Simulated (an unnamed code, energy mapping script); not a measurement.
# EuS in a distorted rock-salt structure: energy mapping under PBE+U (6.6 eV) (strain in the xy plane +4 %), part 2 of 3

How strongly do the moments of EuS in a distorted rock-salt structure couple under PBE+U (6.6 eV)? The plan is to run several orders and fit a Heisenberg model.

PBE with U = 6.6 eV on Eu f, ortho-atomic projectors; plane waves, U on orthogonalised atomic orbitals unless named otherwise, collinear spin, no spin–orbit coupling.

So far. Step 4 (Compensated +− start in cell A (4 atoms)): The run ends antiferromagnetic, 3.32 meV a magnetic atom above the parallel order of its cell. Step 5 (Order 3: parallel, cell B of 4 atoms): The run ends ferromagnetic. For each magnetic atom its energy differs from the parallel run of the first cell by -0.16 meV, an error that one common reference would have brought in.

### 6. Order 4: compensated +−, cell B of 4 atoms

This order reverses 4 of the 8 neighbours at 4.33 Å, 2 of the 4 neighbours at 4.42 Å and 4 of the 4 neighbours at 6.25 Å, counted for an average magnetic atom.

input.yaml

```yaml
crystal:
  lattice:
    - [0.0, -3.1241618075, -3.004001738]
    - [-3.1241618075, 0.0, -3.004001738]
    - [3.1241618075, 3.1241618075, -6.008003476]
  atoms:
    - { symbol: Eu, position: [0.5, 0.5, 0.5], spin: 7.0 }
    - { symbol: Eu, position: [0.0, 0.0, 0.0], spin: -7.0 }
    - { symbol: S, position: [0.75, 0.75, 0.75] }
    - { symbol: S, position: [0.25, 0.25, 0.25] }
magnetization:
  spin_polarized: true
kpoints:
  mp_grid: { grid: [7, 7, 7] }
hamiltonian:
  xc: pbe
  hubbard:
    sites:
      - { species: Eu, l: f, u_eff: 6.6 }
      - { site: 0, l: f, u_eff: 6.6, starting_ns: [{ spin: up, occupation_matrix: eu1_major }, { spin: down, occupation_matrix: eu1_minor }] }
      - { site: 1, l: f, u_eff: 6.6, starting_ns: [{ spin: up, occupation_matrix: eu1_minor }, { spin: down, occupation_matrix: eu1_major }] }
    projectors: ortho-atomic
    occupation_matrices:
      eu1_major:
        matrix:
          - [0.994, 0.0, 0.0, 0.0, 0.0, 0.0, 0.0]
          - [0.0, 0.996, 0.0, 0.0, 0.0, 0.001, 0.0]
          - [0.0, 0.0, 0.996, 0.0, 0.0, 0.0, -0.001]
          - [0.0, 0.0, 0.0, 0.996, 0.0, 0.0, 0.0]
          - [0.0, 0.0, 0.0, 0.0, 0.997, 0.0, 0.0]
          - [0.0, 0.001, 0.0, 0.0, 0.0, 0.996, 0.0]
          - [0.0, 0.0, -0.001, 0.0, 0.0, 0.0, 0.996]
      eu1_minor:
        matrix:
          - [0.002, 0.0, 0.0, 0.0, 0.0, 0.0, 0.0]
          - [0.0, 0.001, 0.0, 0.0, 0.0, 0.0, 0.0]
          - [0.0, 0.0, 0.001, 0.0, 0.0, 0.0, 0.0]
          - [0.0, 0.0, 0.0, 0.001, 0.0, 0.0, 0.0]
          - [0.0, 0.0, 0.0, 0.0, 0.001, 0.0, 0.0]
          - [0.0, 0.0, 0.0, 0.0, 0.0, 0.002, 0.0]
          - [0.0, 0.0, 0.0, 0.0, 0.0, 0.0, 0.002]
scf:
  occupations: { method: fermi_dirac, width: 0.03 }
output:
  eigenvalues: true
```

The run is started by

```bash
dft run input.yaml --threads 4 --pin off --max-ram 8192MiB --backend cpu --events-out ev --progress --plain --runs-dir out
```

Numbers of over 12 decimals in the logs are rounded to 6 here.

What it wrote:

```text
[...]
Crystal: 4 atoms, lattice volume = 117.281 Å³
Basis set: ecut = 420 eV, 2295 PW (Γ)
Bands: 36, of which v1, the nominal top of the filled ones, is band 23 counted from 1 (22 counted from 0)
Symmetry: 4 space group operations
[...]
k-points: 100 of 343
[...]
Starting moments: Σ|m| = 14 μB on 2 of 4 sites
[...]
k-point 0 ↑: bands = [... 19 lower, 6.4660, 7.1607, 7.1673, 7.2437, 9.7893, 10.6584, 10.6600, 10.9292, ... 9 higher]
  k-point 1 ↑: bands = [... 19 lower, 6.4659, 7.0404, 7.1085, 7.1683, 10.0098, 10.7025, 10.7399, 10.9728, ... 9 higher]
  k-point 2 ↑: bands = [... 19 lower, 6.4659, 6.8209, 6.9737, 7.0184, 10.4235, 10.8934, 10.9575, 11.1203, ... 9 higher]
  k-point 99 ↓: bands = [... 19 lower, 6.4441, 6.4497, 6.5426, 6.6058, 10.3280, 11.1225, 12.0798, 12.2945, ... 9 higher]
Occupation matrices written to <dir>
[key lines of the parts left out:]
SCF converged after 13 iterations
Magnetization: 0.0000 μB (23.0000 up, 23.0000 down)
Free energy (F): -19344.973187 eV
Fermi energy:    8.122844 eV
```

Run time: 13 s. Hardware: 4 threads of Arm Neoverse V1, shared host; peak memory 0.95 GiB; 50 s of CPU time.

The run ends antiferromagnetic, 1.07 meV a magnetic atom above the parallel order of its cell.

### 7. Run 5 (parallel; cell C, 6 atoms)

The parallel order again, as the reference for this cell.

Edit input.yaml of step 6 so:

```diff
@@ -3,9 +3,11 @@
     - [0.0, -3.1241618075, -3.004001738]
-    - [-3.1241618075, 0.0, -3.004001738]
-    - [3.1241618075, 3.1241618075, -6.008003476]
+    - [-6.248323615, 0.0, 0.0]
+    - [3.1241618075, 6.248323615, -3.004001738]
   atoms:
-    - { symbol: Eu, position: [0.5, 0.5, 0.5], spin: 7.0 }
-    - { symbol: Eu, position: [0.0, 0.0, 0.0], spin: -7.0 }
-    - { symbol: S, position: [0.75, 0.75, 0.75] }
-    - { symbol: S, position: [0.25, 0.25, 0.25] }
+    - { symbol: Eu, position: [0.666666667, 0.666666667, 0.333333333], spin: 7.0 }
+    - { symbol: Eu, position: [0.333333333, 0.333333333, 0.666666667], spin: 7.0 }
+    - { symbol: Eu, position: [0.0, 0.0, 0.0], spin: 7.0 }
+    - { symbol: S, position: [0.666666667, 0.166666667, 0.333333333] }
+    - { symbol: S, position: [0.333333333, 0.833333333, 0.666666667] }
+    - { symbol: S, position: [0.0, 0.5, 0.0] }
 magnetization:
@@ -13,3 +15,3 @@
 kpoints:
-  mp_grid: { grid: [7, 7, 7] }
+  mp_grid: { grid: [6, 6, 6] }
 hamiltonian:
@@ -20,3 +22,4 @@
       - { site: 0, l: f, u_eff: 6.6, starting_ns: [{ spin: up, occupation_matrix: eu1_major }, { spin: down, occupation_matrix: eu1_minor }] }
-      - { site: 1, l: f, u_eff: 6.6, starting_ns: [{ spin: up, occupation_matrix: eu1_minor }, { spin: down, occupation_matrix: eu1_major }] }
+      - { site: 1, l: f, u_eff: 6.6, starting_ns: [{ spin: up, occupation_matrix: eu1_major }, { spin: down, occupation_matrix: eu1_minor }] }
+      - { site: 2, l: f, u_eff: 6.6, starting_ns: [{ spin: up, occupation_matrix: eu1_major }, { spin: down, occupation_matrix: eu1_minor }] }
     projectors: ortho-atomic
```

What it wrote:

```text
[...]
Crystal: 6 atoms, lattice volume = 175.921 Å³
Basis set: ecut = 420 eV, 3451 PW (Γ)
Bands: 54, of which v1, the nominal top of the filled ones, is band 35 counted from 1 (34 counted from 0)
Symmetry: 12 space group operations
[...]
k-points: 68 of 216
[...]
Starting moments: Σ|m| = 21 μB on 3 of 6 sites
[...]
k-point 0 ↑: bands = [... 31 lower, 6.4151, 6.4151, 6.4280, 6.4280, 6.4505, 6.4505, 6.4523, 6.4523, ... 15 higher]
  k-point 1 ↑: bands = [... 31 lower, 6.4094, 6.4253, 6.4289, 6.4421, 6.4442, 6.4539, 6.4539, 6.5059, ... 15 higher]
  k-point 2 ↑: bands = [... 31 lower, 6.4040, 6.4148, 6.4239, 6.4279, 6.4405, 6.4501, 6.5054, 6.5362, ... 15 higher]
  k-point 67 ↓: bands = [... 31 lower, 13.7711, 13.8581, 13.8664, 13.9229, 14.1366, 14.7194, 14.8621, 15.3195, ... 15 higher]
Occupation matrices written to <dir>
[key lines of the parts left out:]
SCF converged after 13 iterations
Magnetization: 21.0000 μB (45.0000 up, 24.0000 down)
Free energy (F): -29017.462928 eV
Fermi energy:    8.131071 eV
```

Wall time 50 s (4 threads); peak memory 1.4 GiB.

The run ends ferromagnetic. For each magnetic atom its energy differs from the parallel run of the first cell by -0.14 meV, an error that one common reference would have brought in.

### 8. Run 6 (uncompensated ++−; cell C, 6 atoms)

This order reverses 4 of the 8 neighbours at 4.33 Å, 2.67 of the 4 neighbours at 4.42 Å and 1.33 of the 4 neighbours at 6.25 Å, counted for an average magnetic atom.

Edit input.yaml of step 7 so:

```diff
@@ -8,3 +8,3 @@
     - { symbol: Eu, position: [0.333333333, 0.333333333, 0.666666667], spin: 7.0 }
-    - { symbol: Eu, position: [0.0, 0.0, 0.0], spin: 7.0 }
+    - { symbol: Eu, position: [0.0, 0.0, 0.0], spin: -7.0 }
     - { symbol: S, position: [0.666666667, 0.166666667, 0.333333333] }
@@ -23,3 +23,3 @@
       - { site: 1, l: f, u_eff: 6.6, starting_ns: [{ spin: up, occupation_matrix: eu1_major }, { spin: down, occupation_matrix: eu1_minor }] }
-      - { site: 2, l: f, u_eff: 6.6, starting_ns: [{ spin: up, occupation_matrix: eu1_major }, { spin: down, occupation_matrix: eu1_minor }] }
+      - { site: 2, l: f, u_eff: 6.6, starting_ns: [{ spin: up, occupation_matrix: eu1_minor }, { spin: down, occupation_matrix: eu1_major }] }
     projectors: ortho-atomic
```

What it wrote:

```text
[...]
Crystal: 6 atoms, lattice volume = 175.921 Å³
Basis set: ecut = 420 eV, 3451 PW (Γ)
Bands: 54, of which v1, the nominal top of the filled ones, is band 35 counted from 1 (34 counted from 0)
Symmetry: 4 space group operations
[...]
k-points: 68 of 216
[...]
Starting moments: Σ|m| = 21 μB on 3 of 6 sites
[...]
k-point 0 ↑: bands = [... 31 lower, 6.4483, 6.4604, 6.4975, 6.6127, 7.2671, 7.2718, 7.3541, 9.7157, ... 15 higher]
  k-point 1 ↑: bands = [... 31 lower, 6.4820, 6.4890, 6.5208, 6.6850, 7.0660, 7.1957, 7.2019, 9.9331, ... 15 higher]
  k-point 2 ↑: bands = [... 31 lower, 6.4857, 6.5631, 6.6683, 6.7818, 6.8432, 6.9803, 7.0383, 9.2258, ... 15 higher]
  k-point 67 ↓: bands = [... 31 lower, 11.1843, 11.2337, 11.7037, 11.9378, 12.0593, 12.5545, 13.0650, 13.1575, ... 15 higher]
Occupation matrices written to <dir>
[key lines of the parts left out:]
SCF converged after 15 iterations
Magnetization: 7.0000 μB (38.0000 up, 31.0000 down)
Free energy (F): -29017.456488 eV
Fermi energy:    8.115368 eV
```

Wall time 47 s (4 threads); peak memory 1.4 GiB; 2.9 min of CPU time.

The run ends ferrimagnetic, 2.15 meV a magnetic atom above the parallel order of its cell.

### 9. Order 7: parallel, cell D of 6 atoms

The parallel order again, as the reference for this cell.

This run holds the same structure in another cell (b 6.248 → 4.334 Å, c 7.604 → 10.685 Å, α 114.3 → 88.2°, β 108.6 → 91.8°, γ 90.0 → 118.7°).

input.yaml

```yaml
crystal:
  lattice:
    - [0.0, 3.1241618075, 3.004001738]
    - [-3.1241618075, 0.0, -3.004001738]
    - [-6.248323615, -6.248323615, 6.008003476]
  atoms:
    - { symbol: Eu, position: [0.0, 0.0, 0.0], spin: 7.0 }
    - { symbol: Eu, position: [0.333333333, 0.666666667, 0.666666667], spin: 7.0 }
    - { symbol: Eu, position: [0.666666667, 0.333333333, 0.333333333], spin: 7.0 }
    - { symbol: S, position: [0.666666667, 0.333333333, 0.833333333] }
    - { symbol: S, position: [0.0, 0.0, 0.5] }
    - { symbol: S, position: [0.333333333, 0.666666667, 0.166666667] }
magnetization:
  spin_polarized: true
kpoints:
  mp_grid: { grid: [7, 7, 3] }
hamiltonian:
  xc: pbe
  hubbard:
    sites:
      - { species: Eu, l: f, u_eff: 6.6 }
      - { site: 0, l: f, u_eff: 6.6, starting_ns: [{ spin: up, occupation_matrix: eu1_major }, { spin: down, occupation_matrix: eu1_minor }] }
      - { site: 1, l: f, u_eff: 6.6, starting_ns: [{ spin: up, occupation_matrix: eu1_major }, { spin: down, occupation_matrix: eu1_minor }] }
      - { site: 2, l: f, u_eff: 6.6, starting_ns: [{ spin: up, occupation_matrix: eu1_major }, { spin: down, occupation_matrix: eu1_minor }] }
    projectors: ortho-atomic
    occupation_matrices:
      eu1_major:
        matrix:
          - [0.994, 0.0, 0.0, 0.0, 0.0, 0.0, 0.0]
          - [0.0, 0.996, 0.0, 0.0, 0.0, 0.001, 0.0]
          - [0.0, 0.0, 0.996, 0.0, 0.0, 0.0, -0.001]
          - [0.0, 0.0, 0.0, 0.996, 0.0, 0.0, 0.0]
          - [0.0, 0.0, 0.0, 0.0, 0.997, 0.0, 0.0]
          - [0.0, 0.001, 0.0, 0.0, 0.0, 0.996, 0.0]
          - [0.0, 0.0, -0.001, 0.0, 0.0, 0.0, 0.996]
      eu1_minor:
        matrix:
          - [0.002, 0.0, 0.0, 0.0, 0.0, 0.0, 0.0]
          - [0.0, 0.001, 0.0, 0.0, 0.0, 0.0, 0.0]
          - [0.0, 0.0, 0.001, 0.0, 0.0, 0.0, 0.0]
          - [0.0, 0.0, 0.0, 0.001, 0.0, 0.0, 0.0]
          - [0.0, 0.0, 0.0, 0.0, 0.001, 0.0, 0.0]
          - [0.0, 0.0, 0.0, 0.0, 0.0, 0.002, 0.0]
          - [0.0, 0.0, 0.0, 0.0, 0.0, 0.0, 0.002]
scf:
  occupations: { method: fermi_dirac, width: 0.03 }
output:
  eigenvalues: true
```

What it wrote:

```text
[...]
Crystal: 6 atoms, lattice volume = 175.921 Å³
Basis set: ecut = 420 eV, 3441 PW (Γ)
Bands: 54, of which v1, the nominal top of the filled ones, is band 35 counted from 1 (34 counted from 0)
Symmetry: 12 space group operations
[...]
k-points: 44 of 147
[...]
Starting moments: Σ|m| = 21 μB on 3 of 6 sites
[...]
k-point 0 ↑: bands = [... 31 lower, 6.4505, 6.4505, 6.4555, 6.4555, 6.4577, 6.5198, 6.5198, 6.5861, ... 15 higher]
  k-point 1 ↑: bands = [... 31 lower, 6.4333, 6.4374, 6.4400, 6.4479, 6.4541, 6.4546, 6.4586, 6.4604, ... 15 higher]
  k-point 2 ↑: bands = [... 31 lower, 6.4311, 6.4344, 6.4368, 6.4446, 6.4516, 6.4673, 6.5011, 6.5334, ... 15 higher]
  k-point 43 ↓: bands = [... 31 lower, 13.3285, 13.5105, 13.9549, 14.0388, 14.2647, 14.4673, 14.5477, 14.6533, ... 15 higher]
Occupation matrices written to <dir>
[key lines of the parts left out:]
SCF converged after 15 iterations
Magnetization: 21.0000 μB (45.0000 up, 24.0000 down)
Free energy (F): -29017.463008 eV
Fermi energy:    8.168050 eV
```

The job ended after 37 s (4 threads; peak memory 1.1 GiB; 2 min of CPU time).

The run ends ferromagnetic. For each magnetic atom its energy differs from the parallel run of the first cell by -0.16 meV, an error that one common reference would have brought in.

### 10. Uncompensated ++− start in cell D (6 atoms)

This order reverses 2.67 of the 8 neighbours at 4.33 Å, 1.33 of the 4 neighbours at 4.42 Å and 2.67 of the 4 neighbours at 6.25 Å, counted for an average magnetic atom.

Edit input.yaml of step 9 so:

```diff
@@ -8,3 +8,3 @@
     - { symbol: Eu, position: [0.333333333, 0.666666667, 0.666666667], spin: 7.0 }
-    - { symbol: Eu, position: [0.666666667, 0.333333333, 0.333333333], spin: 7.0 }
+    - { symbol: Eu, position: [0.666666667, 0.333333333, 0.333333333], spin: -7.0 }
     - { symbol: S, position: [0.666666667, 0.333333333, 0.833333333] }
@@ -23,3 +23,3 @@
       - { site: 1, l: f, u_eff: 6.6, starting_ns: [{ spin: up, occupation_matrix: eu1_major }, { spin: down, occupation_matrix: eu1_minor }] }
-      - { site: 2, l: f, u_eff: 6.6, starting_ns: [{ spin: up, occupation_matrix: eu1_major }, { spin: down, occupation_matrix: eu1_minor }] }
+      - { site: 2, l: f, u_eff: 6.6, starting_ns: [{ spin: up, occupation_matrix: eu1_minor }, { spin: down, occupation_matrix: eu1_major }] }
     projectors: ortho-atomic
```

What it wrote:

```text
[...]
Crystal: 6 atoms, lattice volume = 175.921 Å³
Basis set: ecut = 420 eV, 3441 PW (Γ)
Bands: 54, of which v1, the nominal top of the filled ones, is band 35 counted from 1 (34 counted from 0)
Symmetry: 4 space group operations
[...]
k-points: 44 of 147
[...]
Starting moments: Σ|m| = 21 μB on 3 of 6 sites
[...]
k-point 0 ↑: bands = [... 31 lower, 6.4616, 6.5305, 6.6039, 6.6268, 7.2792, 7.2863, 7.3656, 9.7177, ... 15 higher]
  k-point 1 ↑: bands = [... 31 lower, 6.4618, 6.5881, 6.7148, 6.7454, 7.0285, 7.1606, 7.2138, 10.1692, ... 15 higher]
  k-point 2 ↑: bands = [... 31 lower, 6.4774, 6.5559, 6.5878, 6.6567, 6.8904, 7.0921, 7.1721, 10.3010, ... 15 higher]
  k-point 43 ↓: bands = [... 31 lower, 9.2677, 10.4738, 11.7037, 12.1770, 12.6268, 12.7301, 12.8958, 12.9134, ... 15 higher]
Occupation matrices written to <dir>
[key lines of the parts left out:]
SCF converged after 16 iterations
Magnetization: 7.0000 μB (38.0000 up, 31.0000 down)
Free energy (F): -29017.460877 eV
Fermi energy:    8.150902 eV
```

Wall time 37 s (4 threads); peak memory 1.1 GiB; 2.3 min of CPU time.

The run ends ferrimagnetic, 0.71 meV a magnetic atom above the parallel order of its cell.

### 11. Run 9 (parallel; cell E, 6 atoms)

A new cell needs its own zero of energy.

This run holds the same structure in another cell (c 10.685 → 9.879 Å, α 88.2 → 103.2°, β 91.8 → 103.2°, γ 118.7 → 87.8°).

Edit input.yaml of step 10 so:

```diff
@@ -3,11 +3,11 @@
     - [0.0, 3.1241618075, 3.004001738]
-    - [-3.1241618075, 0.0, -3.004001738]
-    - [-6.248323615, -6.248323615, 6.008003476]
+    - [0.0, 3.1241618075, -3.004001738]
+    - [-9.3724854226, -3.1241618075, 0.0]
   atoms:
     - { symbol: Eu, position: [0.0, 0.0, 0.0], spin: 7.0 }
-    - { symbol: Eu, position: [0.333333333, 0.666666667, 0.666666667], spin: 7.0 }
-    - { symbol: Eu, position: [0.666666667, 0.333333333, 0.333333333], spin: -7.0 }
-    - { symbol: S, position: [0.666666667, 0.333333333, 0.833333333] }
-    - { symbol: S, position: [0.0, 0.0, 0.5] }
-    - { symbol: S, position: [0.333333333, 0.666666667, 0.166666667] }
+    - { symbol: Eu, position: [0.333333333, 0.333333333, 0.666666667], spin: 7.0 }
+    - { symbol: Eu, position: [0.666666667, 0.666666667, 0.333333333], spin: 7.0 }
+    - { symbol: S, position: [0.833333333, 0.833333333, 0.666666667] }
+    - { symbol: S, position: [0.166666667, 0.166666667, 0.333333333] }
+    - { symbol: S, position: [0.5, 0.5, 0.0] }
 magnetization:
@@ -15,3 +15,3 @@
 kpoints:
-  mp_grid: { grid: [7, 7, 3] }
+  mp_grid: { grid: [6, 6, 6] }
 hamiltonian:
@@ -23,3 +23,3 @@
       - { site: 1, l: f, u_eff: 6.6, starting_ns: [{ spin: up, occupation_matrix: eu1_major }, { spin: down, occupation_matrix: eu1_minor }] }
-      - { site: 2, l: f, u_eff: 6.6, starting_ns: [{ spin: up, occupation_matrix: eu1_minor }, { spin: down, occupation_matrix: eu1_major }] }
+      - { site: 2, l: f, u_eff: 6.6, starting_ns: [{ spin: up, occupation_matrix: eu1_major }, { spin: down, occupation_matrix: eu1_minor }] }
     projectors: ortho-atomic
```

What it wrote:

```text
[...]
Crystal: 6 atoms, lattice volume = 175.921 Å³
Basis set: ecut = 420 eV, 3459 PW (Γ)
Bands: 54, of which v1, the nominal top of the filled ones, is band 35 counted from 1 (34 counted from 0)
Symmetry: 24 space group operations
[...]
k-points: 46 of 216
[...]
Starting moments: Σ|m| = 21 μB on 3 of 6 sites
[...]
k-point 0 ↑: bands = [... 31 lower, 6.4005, 6.4005, 6.4385, 6.4385, 6.4506, 6.4506, 6.4578, 7.0950, ... 15 higher]
  k-point 1 ↑: bands = [... 31 lower, 6.4058, 6.4063, 6.4133, 6.4472, 6.4478, 6.4543, 6.4868, 7.0853, ... 15 higher]
  k-point 2 ↑: bands = [... 31 lower, 6.4140, 6.4167, 6.4190, 6.4376, 6.4400, 6.4448, 6.5703, 6.9521, ... 15 higher]
  k-point 45 ↓: bands = [... 31 lower, 13.0991, 13.1841, 14.0327, 14.0327, 14.2752, 14.7233, 14.8365, 14.8365, ... 15 higher]
Occupation matrices written to <dir>
[key lines of the parts left out:]
SCF converged after 13 iterations
Magnetization: 21.0000 μB (45.0000 up, 24.0000 down)
Free energy (F): -29017.462660 eV
Fermi energy:    8.135150 eV
```

Wall time 39 s (4 threads); peak memory 1.1 GiB; 2.2 min of CPU time.

The run ends ferromagnetic. For each magnetic atom its energy differs from the parallel run of the first cell by -0.05 meV, an error that one common reference would have brought in.

(Continued in part 3 of 3.)

[Logs and program files are shortened in this print: banners, set-up blocks, solver, clock and traceback lines can be left out without a mark of their own.]

[Logs are printed without paths, hosts, clocks, repeated set-up lines and the standing remarks that a program may print on its own settings, such as how far it seeks lower states.]

[Hosts, paths, dates, database ids (printed as entryN), source tags and the programs' standing remarks are cut or masked in the printed files.]

[Where a cell is said to come from a database of computed structures, the database is the Materials Project.]
